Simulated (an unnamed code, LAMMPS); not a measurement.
# Glassy 57SiO2-27Al2O3-16BaO (mol %) (149 atoms): cost and accuracy of settings, part 2 of 2

Aim: see how far forces, energy, pressure and gap of glassy 57SiO2-27Al2O3-16BaO (mol %) (149 atoms) move when the settings change, and what each change costs. A setting counts as converged where the r.m.s. difference of forces stays under 1 % of the r.m.s. force.

unnamed code; Kohn-Sham DFT, PBE, PAW (set soft_2), plane waves.

The cell: 25 Si, 24 Al, 7 Ba and 93 O. The quench rate of 25 K/ps is orders of magnitude faster than experiment. The network of bonds at the start is that of the classical potential that made the cell. The Brillouin zone is sampled at Γ only, in a cell whose shortest periodic width is 13 Å. The levels lack spin–orbit coupling.

So far, gap on the k-mesh (eV): step 11 (what the reference run shows) 3.02. Also density (g/cm³): step 11 3.04.

### Step 12. Structure statistics

These statistics describe the geometry on which the runs were made.

Density 3.04 g/cm³, 13.94 Å³ an atom.

Pair distribution functions g(r), in bins of 0.2 Å:

```csv
r (Å),total,O-O,O-Si,O-Al,O-Ba,Si-Si,Si-Al
1.50,1.31,0.00,6.10,0.15,0.00,0.00,0.00
1.70,3.13,0.00,7.54,7.78,0.00,0.00,0.00
1.90,0.61,0.00,0.00,3.03,0.00,0.00,0.00
2.10,0.04,0.00,0.00,0.18,0.00,0.00,0.00
2.30,0.01,0.03,0.00,0.00,0.00,0.00,0.00
2.50,0.74,1.83,0.00,0.06,0.00,0.00,0.00
2.70,1.44,3.27,0.00,0.20,1.91,0.00,0.00
2.90,1.17,2.03,0.12,0.35,2.83,0.00,0.97
3.10,1.01,0.98,0.22,0.50,1.45,4.39,3.96
3.30,0.98,0.75,0.45,0.98,1.29,1.23,3.08
3.50,0.86,0.69,1.16,1.02,0.63,0.00,0.68
3.70,1.02,0.63,1.71,1.08,1.21,0.19,0.60
3.90,1.11,0.60,1.55,1.71,0.58,0.53,0.99
4.10,1.15,0.69,1.79,1.48,0.84,1.11,1.22
4.30,1.14,0.62,1.77,1.69,0.61,1.43,0.52
4.50,0.99,0.89,0.93,1.41,1.00,0.53,1.02
4.70,0.94,1.10,0.74,0.72,1.44,1.19,0.87
4.90,0.91,1.33,0.55,0.45,1.33,0.78,0.97
5.10,1.09,1.50,0.68,0.64,1.27,1.73,1.27
5.30,1.04,1.43,0.59,0.82,1.31,0.84,0.73
5.50,0.94,1.01,0.91,0.75,0.97,1.04,1.27
5.70,0.94,0.91,0.96,0.85,1.01,1.39,1.45
5.90,1.01,0.86,1.08,1.15,0.88,1.14,0.79
6.10,0.92,0.76,1.07,1.08,0.75,0.78,0.78
6.30,0.93,0.80,1.15,1.19,0.74,0.67,0.63
```

Bonds by pair of elements; cutoffs follow the first minimum of g(r), held within bounds set by covalent radii, and pairs that aren't listed don't count as bonded:

```
pair A-B  cutoff (Å)  bonds  mean length (Å)  spread (Å)  shortest (Å)  B about A  A about B
    O-Si        2.12    100             1.62       0.056          1.50       1.07          4
    O-Al        2.33     94             1.77        0.08          1.57       1.01       3.92
    O-Ba        3.52     56             3.03        0.23          2.62      0.602          8
```

How many atoms have how many bonded neighbours:

```csv
element,mean,2,3,4,6,7,8,11
Al,3.92,0,2,22,0,0,0,0
Ba,8,0,0,0,1,1,4,1
O,2.69,36,50,7,0,0,0,0
Si,4,0,0,25,0,0,0,0
```

Bond angles (no mean is given where the spread exceeds 20°):

```
  angle  count  mean (°)  spread (°)
 O-Si-O    150       109         6.4
 O-Al-O    138       110        10.7
Al-O-Si     61       142        16.5
Ba-O-Si     55       104        17.7
```

Oxygen atoms by the number of network formers (Si, P, Ge, B, Al, As, Ga) bound to them:

| network formers bound to O | O atoms | per cent |
| --- | --- | --- |
| 0 | 0 | 0 |
| 1 | 3 | 3.2 |
| 2 | 79 | 84.9 |
| 3 | 11 | 11.8 |

Network units: each former by its oxygen neighbours and how many of them bridge to another former:

| former | O neighbours | bridging O | atoms |
| --- | --- | --- | --- |
| Si | 4 | 3 | 3 |
| Si | 4 | 4 | 22 |
| Al | 3 | 3 | 2 |
| Al | 4 | 4 | 22 |

Bond length by coordination (bonds to H left out):

```
element  coordination  atoms  mean bond length (Å)
     Al             3      2                  1.68
     Al             4     22                  1.78
     Ba             6      1                  2.97
     Ba             7      1                  3.05
     Ba             8      4                  3.03
     Ba            11      1                  3.05
      O             2     36                  1.66
      O             3     50                  2.09
      O             4      7                  2.36
```

Rings of the network by King's shortest-path rule, up to 12 atoms, one path for each pair of neighbours; H, halogens, alkali and alkaline-earth atoms are left out, and the last column divides by all other atoms, bonded or not:

```
ring size (atoms)  rings  per network atom
                4      1             0.007
                6      1             0.007
                8     18             0.127
               10     29             0.204
               12     30             0.211
```

For some of the pairs, g(r) has its first main peak near 2.7 Å (O-O), 1.6 Å (O-Si), 1.8 Å (O-Al), 3.0 Å (O-Ba), 3.1 Å (Si-Si) and 3.2 Å (Si-Al). Counting bonds as in the table, 92 % of Al atoms have 4, 57 % of Ba atoms have 8, 54 % of O atoms have 3 and all Si atoms have 4 bonded neighbours. The O-Si-O angle averages 109° with a spread of 6°. 85 % of the oxygens bridge two formers (Si and Al) and 3 % are non-bridging; 12 % join three. The commonest Si unit has 4 oxygens, 4 of them shared with other formers (22 of 25 atoms). Rings of 12 atoms are the most common (38 % of those counted); sizes run from 4 to 12, where the search stops.

A closer look about O123, which has 4 bonded neighbours where the commonest count for O is 3: 12 atoms, nearest first, numbered in the order of the input, with positions taken from that point.

```
atom      x      y      z  distance (Å)  bonds  Löwdin charge (e)     Fx     Fy  Fz (eV/Å)
O123   0.00   0.00   0.00          0.00      4              -0.90   1.24   0.43      -2.61
Si13  -0.86   0.05   1.33          1.58      4               1.70   1.05   0.13      -0.15
Al36  -0.19  -0.86  -1.58          1.81      4               1.29  -1.20  -1.23       2.38
 O67  -0.87  -1.45   1.82          2.48      3              -0.81  -0.21  -2.02       1.51
O100   0.03   1.00   2.30          2.51      3              -0.88   0.30  -0.53       1.20
O107  -2.29   0.66   1.17          2.65      2              -0.85  -1.08   0.50       0.35
O115  -0.68   0.38  -2.66          2.77      4              -1.00  -1.36   1.63       0.30
O133   1.32  -1.40  -2.09          2.84      2              -0.85   0.58   0.66      -0.41
O132  -1.32  -2.15  -1.38          2.88      2              -0.90   0.28   0.39      -0.13
O143   2.27   1.88  -1.26          3.21      3              -0.85  -0.84  -1.48      -1.63
Ba50  -0.71   2.77  -1.53          3.24      8               1.90   0.57   1.17       0.41
Ba52   2.95  -0.74   1.15          3.25      8               1.91  -0.21   0.11       0.26
```

The column of bonds counts only the pairs O-Si within 2.12 Å, O-Al within 2.33 Å, O-Ba within 3.52 Å; other neighbours, such as metal atoms beside each other in a compound, aren't counted, and periodic images can show an atom twice.

### Step 13. Summary of results

| Quantity | Value |
| --- | --- |
| free energy per atom | -828.1307 eV/atom |
| pressure | 3.881 GPa |
| r.m.s. force component | 1.205 eV/Å |
| gap (highest filled to lowest empty level) | 3.024 eV |
| wall time of the 5 DFT runs | 6.3 min |

In words: Changes of model move the forces as follows: functional PBEsol (4.0 %), functional r2SCAN (500 eV) (10 %) and functional LDA (12 %). No finished run tests a higher cutoff or a denser k-mesh on its own, so convergence there is open. Accuracy = "medium" had no effect here: forces stay within 0.002 meV/Å and the energy within 0.002 meV/atom.

Between filled and empty levels lie 3.02 eV (at Γ alone); a semilocal functional tends to put such gaps too low. In a disordered cell it changes from sample to sample, and tail or defect levels can set it. Counting bonds as in the table, 92 % of Al atoms have 4, 57 % of Ba atoms have 8, 54 % of O atoms have 3 and all Si atoms have 4 bonded neighbours. 85 % of the oxygens bridge two formers (Si and Al) and 3 % are non-bridging; 12 % join three.

**Limits.** The force components of 1.2 eV/Å r.m.s. reflect the temperature of the frame as well as the gap between the generating potential and DFT. The pressure of 3.9 GPa is that of one thermal frame, in which the classical model's bond lengths enter as well as the volume, without the kinetic term.

Measured cost of this study's runs, whether or not they are used above (Ba7Al24Si25O93, 149 atoms), on shared hosts:

| program | run | level | k-mesh | cutoff | hardware | runs | wall time |
| --- | --- | --- | --- | --- | --- | --- | --- |
| unnamed code | SCF and DOS | PBE | 1×1×1 | 420 eV | 4 threads of Arm Neoverse V1 | 2 | 62 to 64 s each |
| unnamed code | SCF and DOS | r2SCAN | 1×1×1 | 500 eV | 4 threads of Arm Neoverse V1 | 1 | 2.2 min |
| unnamed code | SCF and DOS | LDA | 1×1×1 | 420 eV | 4 threads of Arm Neoverse V1 | 1 | 61 s |
| unnamed code | SCF and DOS | PBEsol | 1×1×1 | 420 eV | 4 threads of Arm Neoverse V1 | 1 | 63 s |

[Logs are printed without paths, hosts, clocks, repeated set-up lines and the standing remarks that a program may print on its own settings, such as how far it seeks lower states.]

[Hosts, paths, dates, database ids (printed as entryN), source tags and the programs' standing remarks are cut or masked in the printed files.]
